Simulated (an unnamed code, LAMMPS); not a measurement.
# Free surface of ionic liquid triethylsulfonium formate with water at 380 K (81 atoms): cheaper and dearer calculations compared, part 4 of 4

Aim: see how far forces, energy and gap of free surface of ionic liquid triethylsulfonium formate with water at 380 K (81 atoms) move when the settings change, and what each change costs. A setting counts as converged where the r.m.s. difference of forces stays under 1 % of the r.m.s. force.

unnamed code; Kohn-Sham DFT, PBE+D3(BJ), PAW (set soft_2), plane waves.

The cell: 21 C, 3 S, 50 H and 7 O. The network of contacts between molecules at the start is that of the classical potential that made the cell. The Brillouin zone is sampled at Γ only, in a cell whose shortest periodic width is 9 Å.

So far. Step 11 (Functional PBEsol+D3(BJ)): Forces differ from the reference by 124 meV/Å r.m.s., 12 % of their size; the gap by +0.015 eV. Step 12 (Cutoff 350 eV): Forces differ from the reference by 24 meV/Å r.m.s., 2.4 % of their size, over a tolerance of 1 %; the energy by +21 meV/atom.

## (13) The ladder side by side

Each row is set against the plane-wave reference (Kohn-Sham DFT, PBE+D3(BJ), PAW (set soft_2), plane waves; r.m.s. force component 1.02 eV/Å). Energies are set beside the reference only for runs with its functional, potentials and electron count. Times are for 4 threads of Arm Neoverse V1, shared host. The reference's time includes grids, which some other runs skip.

| run | Δ force, r.m.s. (meV/Å) | share of r.m.s. force (%) | Δ energy (meV/atom) | Δ gap (eV) | cycles | time | host memory (GiB) |
| --- | --- | --- | --- | --- | --- | --- | --- |
| reference | - | - | - | - | 10 | 13 s | 1.3 |
| isolated slab (cell lengthened by the program) | 3.02 | 0.296 | 0.132 | -0.0851 | 10 | 34 s | 2.8 |
| spin polarised § | 0.011 | 0.0011 | 0 | 1.0e-4 | 20 | 25 s | 1.9 |
| norm-conserving potentials (1240 eV) | 11.2 | 1.09 | - | -0.0011 | 12 | 67 s | 4.6 |
| functional HSE06+D3(BJ) | 231 | 22.6 | - | 1.70 | 21 | 2.3 min | 2.6 |
| functional revPBE+D3(BJ) | 64.9 | 6.34 | - | -0.0321 | 10 | 13 s | 1.3 |
| functional PBEsol+D3(BJ) | 124 | 12.2 | - | 0.0152 | 10 | 12 s | 1.3 |
| cutoff 350 eV | 24.4 | 2.39 | 21.4 | 0.0021 | 10 | 11 s | 1.1 |

§ No starting moments were typed, so this run doesn't test for magnetism.

## (14) What the reference run shows

With the settings judged, the reference run is read for its physics.

Neighbours are counted within 1.34 Å (H-C), 1.21 Å (H-O), 1.85 Å (C-C), 1.68 Å (C-O), 2.21 Å (C-S).

Length of the force by element and coordination:

```
element  coordination  atoms  mean length of the force (eV/Å)  spread  least   most
      C           all     21                             2.04    1.03  0.719   4.21
      C             3      3                             1.22   0.180   1.02   1.45
      C             4     18                             2.18    1.05  0.719   4.21
      H           all     50                             1.30   0.780  0.294   3.67
      O           all      7                             1.13   0.401  0.460   1.62
      O             1      6                             1.19   0.404  0.460   1.62
      O             2      1                            0.780       0  0.780  0.780
      S           all      3                             2.51   0.477   1.97   3.13
```

Intrinsic-atomic-orbital charges by element and coordination:

```csv
element,coordination,atoms,mean charge (e),spread,least,most
C,all,21,-0.359,0.301,-0.569,0.374
C,3,3,0.362,0.0102,0.349,0.374
C,4,18,-0.479,0.0684,-0.569,-0.367
H,all,50,0.201,0.0601,-0.008,0.390
O,all,7,-0.672,0.0736,-0.846,-0.623
O,1,6,-0.643,0.0207,-0.676,-0.623
O,2,1,-0.846,0,-0.846,-0.846
S,all,3,0.734,0.041,0.684,0.784
```

Density of states as counts of states in windows of 1 eV (from the Fermi level), total and the larger projections:

```
from (eV)  to (eV)  total   C p  H s  O p  S p  C s
      -18      -17    3.3   0.3  0.8  0.0  0.2  2.0
      -17      -16    8.7   0.6  2.1  0.0  0.5  5.3
      -16      -15    4.0   0.7  0.9  0.0  0.0  1.7
      -15      -14    2.0   0.3  0.4  0.0  0.0  0.9
      -14      -13    3.8   0.8  1.2  0.0  0.3  1.5
      -13      -12   12.3   2.6  3.8  0.0  0.7  4.4
      -12      -11    1.9   0.5  0.5  0.0  0.1  0.5
      -11      -10    0.0   0.0  0.0  0.0  0.0  0.0
      -10       -9   20.0  10.3  4.0  1.1  2.6  0.9
       -9       -8   16.0   8.5  4.0  1.5  0.6  0.6
       -8       -7   13.2   8.7  3.3  0.1  0.5  0.1
       -7       -6   27.6  15.0  6.1  3.1  2.0  0.1
       -6       -5   34.0  14.9  8.6  5.8  3.1  0.1
       -5       -4    7.2   2.2  0.9  3.6  0.1  0.0
       -4       -3    1.6   0.0  0.0  1.6  0.0  0.0
       -3       -2    4.0   0.0  0.0  3.9  0.0  0.0
       -2       -1   10.0   0.1  0.7  9.0  0.0  0.1
       -1        0    4.4   0.0  0.5  3.8  0.0  0.0
        0        1    4.7   1.4  0.4  0.0  1.7  0.5
        1        2    7.4   2.0  0.6  0.0  2.6  1.0
        2        3    9.2   1.0  2.7  0.1  0.2  0.9
        3        4   23.8   4.5  6.2  1.0  0.7  1.3
        4        5   31.5   4.9  6.7  1.4  0.4  1.8
```

The curve was stored every 0.10 eV, coarse against its broadening of 0.08 eV, so these counts are rough.

Between -22 and -18 eV lie 20 more states.

The levels nearest the highest filled one (over half full), pooled over k-points and spins:

```
level less the highest filled one (eV)  occupation
                                -0.960           2
                                -0.865           2
                                -0.678           2
                                -0.340           2
                                -0.137           2
                                     0           2
                                  1.46           0
                                  1.59           0
                                  1.73           0
                                  1.80           0
                                  1.88           0
                                  2.03           0
```

Planar average of the electrostatic potential energy along the normal, with the Fermi level as zero, after a running mean with a triangular window 4 Å wide at its base:

```csv
height (Å),potential energy (eV)
0.0,3.42
0.6,3.43
1.2,3.42
1.8,3.35
2.4,3.02
3.0,2.18
3.7,0.51
4.3,-0.85
4.9,-1.42
5.5,-0.99
6.1,0.18
6.7,1.42
7.3,2.09
7.9,2.03
8.5,1.33
9.1,0.33
9.7,-0.58
10.3,-1.10
11.0,-1.20
11.6,-1.22
12.2,-1.40
12.8,-1.62
13.4,-1.54
14.0,-1.15
14.6,-0.59
15.2,-0.07
15.8,0.57
16.4,1.43
17.0,2.28
17.6,2.95
18.3,3.28
18.9,3.35
19.5,3.38
20.1,3.39
20.7,3.40
21.3,3.41
```

Electrostatic potential energy in the cb plane at fractional x = 0.543, with atoms of C and S and H and O within 0.2 Å of it. With pseudopotentials it is smooth inside the atoms' cores, unlike the true potential.

Ten even steps from '0' (-33 eV) to '9' (5 eV), each cell a mean:
```
99999999999999999998877774113678888899999999
99999999999999999998888877667888888999999999
99999999999999999998888888888888888999999999
99999999999999999999888888888888889999999999
99999999999999999999998876788888899999999999
99999999999999999999998830688889999999999999
99999999999999999999998841688999999999888999
99999999999999999999999887889999999999888899
99999999999999999999999988899999999998878899
99999999999999999999999999999999999999888899
99999999999999999999999999999999999999999999
99999999999999999999989999999999999999999999
99999999868999999998888888888899999999999999
99999999625999999998568888888889999999999999
99999999746999999998447887437888899999999999
99999999888999999986102664017888888999999999
99999999877899999985000420157888888899999999
99999999876458999985001410168888877889999999
99999999984003999974445742467888743689999999
99999999994002999986788875335788610488999999
99999999998327999988888761001577643688999999
99999999999999999998888750000377777888999999
99999999999999999998888750000477888899999999
```
Columns run along c (16.0 Å, from fractional 0.06 to 0.81 of the cell; values clipped at the 3rd and 97th percentile), rows up along b (8.7 Å). Atoms in or near the plane, at fractional coordinates: C at (0.42, 0.26), S at (0.51, 0.05), H at (0.51, 0.33), H at (0.48, 0.73), O at (0.26, 0.16).

Valence density in the cb plane at fractional x = 0.543, with atoms of C and S and H and O within 0.2 Å of it. It is the smooth field of the valence electrons, not physical close to the nuclei.

Ten steps, logarithmic in the rise over the least value, from '0' (0.0 e/Å³) to '9' (6.0 e/Å³), each cell a mean:
```
00000000123334565543321100000000000000000000
00000000123333443322221000000000000000000000
00000000011222322111110000000000000000000000
01000000001123321100000000000000000000000000
00000000000135542100000000111000000000000000
00000000000246642100000000111110000000000000
00000000000136642100000000122210000000000000
00000000000123321000000000133310000000000000
00000000000001110000000000133310000000000000
00000000000000000000000000112110000000000000
00000000000000000000000000001000000000000000
10000000000000000000000000000000000000000000
31000001222100000000000000000000000000000000
31000002454311222100000000000000000000000000
31000012566433455210000000000000000000000000
31100013577655676310112110000000000000000000
43210014677766775311123321000000000000000000
76421124677666664211234431000000000000000000
99631125665555664311346643100000000000000000
99631023443335665432357754210000000000000000
87521011221134666543456653210000000000000000
44210000111135545654444432100000000000000000
11100000112235655654332211000000000000000000
```
Columns run along c (16.0 Å, from fractional 0.25 to 1.00 of the cell), rows up along b (8.7 Å). Atoms in or near the plane, at fractional coordinates: C at (0.42, 0.26), S at (0.51, 0.05), H at (0.51, 0.33), H at (0.48, 0.73), O at (0.26, 0.16).

Mean intrinsic-atomic-orbital charges: C -0.36, H +0.20, O -0.67, S +0.73 e.

## (15) Local order

These statistics describe the geometry on which the runs were made.

Normalised to the volume that the atoms fill. Pair distribution functions g(r), in bins of 0.2 Å:

```csv
r (Å),total,H-H,H-C,H-O,H-S,C-C,C-O
0.90,0.30,0.00,0.00,2.81,0.00,0.00,0.00
1.10,5.70,0.00,17.75,0.00,0.00,0.00,0.00
1.30,0.53,0.00,0.00,0.00,0.00,0.00,11.85
1.50,0.57,0.00,0.00,0.00,0.00,8.44,0.00
1.70,1.43,3.39,0.00,0.45,0.00,0.00,0.00
1.90,0.85,1.18,0.23,0.38,0.00,0.00,0.00
2.10,1.46,0.65,3.26,1.56,0.00,0.00,0.00
2.30,0.80,0.89,0.87,0.24,1.75,0.00,0.00
2.50,1.09,1.37,0.28,0.40,9.18,0.32,0.00
2.70,1.15,0.92,0.98,0.74,1.63,2.02,0.00
2.90,0.89,0.99,0.79,1.43,1.85,0.27,0.00
3.10,0.85,0.74,0.74,1.52,1.62,1.10,0.32
3.30,0.55,0.66,0.36,0.75,0.84,0.40,0.87
3.50,0.63,0.52,0.77,0.98,0.51,0.00,1.31
3.70,0.75,0.60,0.88,0.76,1.58,0.62,0.93
3.90,0.88,1.01,0.79,1.13,0.21,0.41,1.67
4.10,0.96,1.00,0.94,0.94,0.55,1.77,0.56
4.30,0.92,1.06,0.82,0.93,0.50,0.69,1.75
4.50,1.00,0.97,0.94,1.44,0.46,1.35,1.25
4.70,1.06,1.11,1.10,0.84,0.56,1.06,1.45
4.90,1.12,0.95,1.46,1.06,0.26,0.98,0.92
5.10,0.87,0.87,0.92,0.92,0.48,0.82,0.98
5.30,0.91,0.91,1.00,0.95,0.44,0.90,1.01
5.50,0.83,0.79,0.81,1.01,0.71,0.84,1.06
5.70,0.91,0.98,0.75,0.99,0.76,1.25,0.69
5.90,0.82,0.86,0.84,0.70,0.53,0.85,1.01
6.10,0.86,0.91,0.81,0.89,0.75,0.86,1.02
6.30,0.88,0.78,0.92,0.70,1.73,0.90,0.88
```

Bonds by pair of elements; cutoffs follow the first minimum of g(r), held within bounds set by covalent radii, and pairs that aren't listed don't count as bonded:

| pair A-B | cutoff (Å) | bonds | mean length (Å) | spread (Å) | shortest (Å) | B about A | A about B |
| --- | --- | --- | --- | --- | --- | --- | --- |
| H-C | 1.34 | 48 | 1.10 | 0.042 | 1.01 | 0.96 | 2.29 |
| H-O | 1.21 | 2 | 1 | 0 | 1 | 0.04 | 0.286 |
| C-C | 1.85 | 9 | 1.51 | 0.023 | 1.48 | 0.857 | 0.857 |
| C-O | 1.68 | 6 | 1.27 | 0.017 | 1.25 | 0.286 | 0.857 |
| C-S | 2.21 | 9 | 1.83 | 0.053 | 1.73 | 0.429 | 3 |

How many atoms have how many bonded neighbours:

```
element  mean   1  2  3   4
      C  3.86   0  0  3  18
      H     1  50  0  0   0
      O  1.14   6  1  0   0
      S     3   0  0  3   0
```

With the cutoffs above, 86 % of C atoms have 4, all H atoms have 1, 86 % of O atoms have 1 and all S atoms have 3 bonded neighbours.

The surroundings of C29, which bears the longest force, nearest first, numbered as they follow in the input and with coordinates relative to it.

| atom | x | y | z | distance (Å) | bonds | intrinsic-atomic-orbital charge (e) | Fx | Fy | Fz (eV/Å) |
| --- | --- | --- | --- | --- | --- | --- | --- | --- | --- |
| C29 | 0.00 | 0.00 | 0.00 | 0.00 | 4 | -0.53 | -2.10 | -2.26 | -2.86 |
| H43 | 0.19 | 0.74 | 0.69 | 1.03 | 1 | 0.23 | 1.03 | 1.38 | 1.73 |
| H44 | 0.24 | 0.40 | -1.03 | 1.13 | 1 | 0.17 | -0.98 | 0.31 | 0.79 |
| H42 | -1.11 | -0.23 | 0.09 | 1.14 | 1 | 0.19 | 1.07 | 0.56 | -0.47 |
| C28 | 0.71 | -1.36 | 0.03 | 1.54 | 4 | -0.41 | 0.29 | 1.45 | 0.35 |
| H41 | 1.26 | -1.49 | 0.97 | 2.18 | 1 | 0.20 | 0.49 | -0.28 | -0.08 |
| H40 | 0.09 | -2.21 | -0.14 | 2.21 | 1 | 0.24 | -0.97 | -0.87 | -0.33 |
| S25 | 1.91 | -1.34 | -1.38 | 2.71 | 3 | 0.74 | 1.05 | 0.23 | 2.94 |

The column of bonds counts only the pairs H-C within 1.34 Å, H-O within 1.21 Å, C-C within 1.85 Å, C-O within 1.68 Å, C-S within 2.21 Å; other neighbours, such as metal atoms beside each other in a compound, aren't counted, and periodic images can show an atom twice.

## (16) Outcome

```json
{
 "free energy per atom": "-157.3453 eV/atom",
 "r.m.s. force component": "1.023 eV/Å",
 "gap (highest filled to lowest empty level)": "1.459 eV",
 "wall time of the 8 DFT runs": "5.2 min"
}
```

In words: Tightening the reference moves its forces by 0.30 % with cutting off the images along the normal, within the tolerance. No finished run tests a higher cutoff or a denser k-mesh on its own, so convergence there is open. Of the other numerical variants, cutoff 350 eV (2.4 %) lies over 1 %. Among the changes of functional, dispersion, potentials or spin set against this reference that can be judged, functional HSE06+D3(BJ) moves the forces most, by 231 meV/Å r.m.s. (23 %). Left aside here: spin polarised (0.011 meV/Å). The gap changes by +1.70 eV with HSE06 (besides, the parameters of the dispersion term change with the functional).

In the run with isolated slab (cell lengthened by the program): the potential stands 3.94 eV above the highest filled level over the upper face and 4.22 eV under the lower one, a reading of the ionisation potential at this level; the difference is the slab's dipole. In the reference run: the highest filled and lowest empty levels differ by 1.46 eV (at Γ alone); a semilocal functional tends to put such gaps too low. With the cutoffs above, 86 % of C atoms have 4, all H atoms have 1, 86 % of O atoms have 1 and all S atoms have 3 bonded neighbours.

**Limits.** In the spin-polarised runs the search for a state of lower energy was switched off. The force components of 1.0 eV/Å r.m.s. reflect the temperature of the frame as well as the gap between the generating potential and DFT, above all in bond lengths inside molecules.

[Logs are printed without paths, hosts, clocks, repeated set-up lines and the standing remarks that a program may print on its own settings, such as how far it seeks lower states.]

[Hosts, paths, dates, database ids (printed as entryN), source tags and the programs' standing remarks are cut or masked in the printed files.]
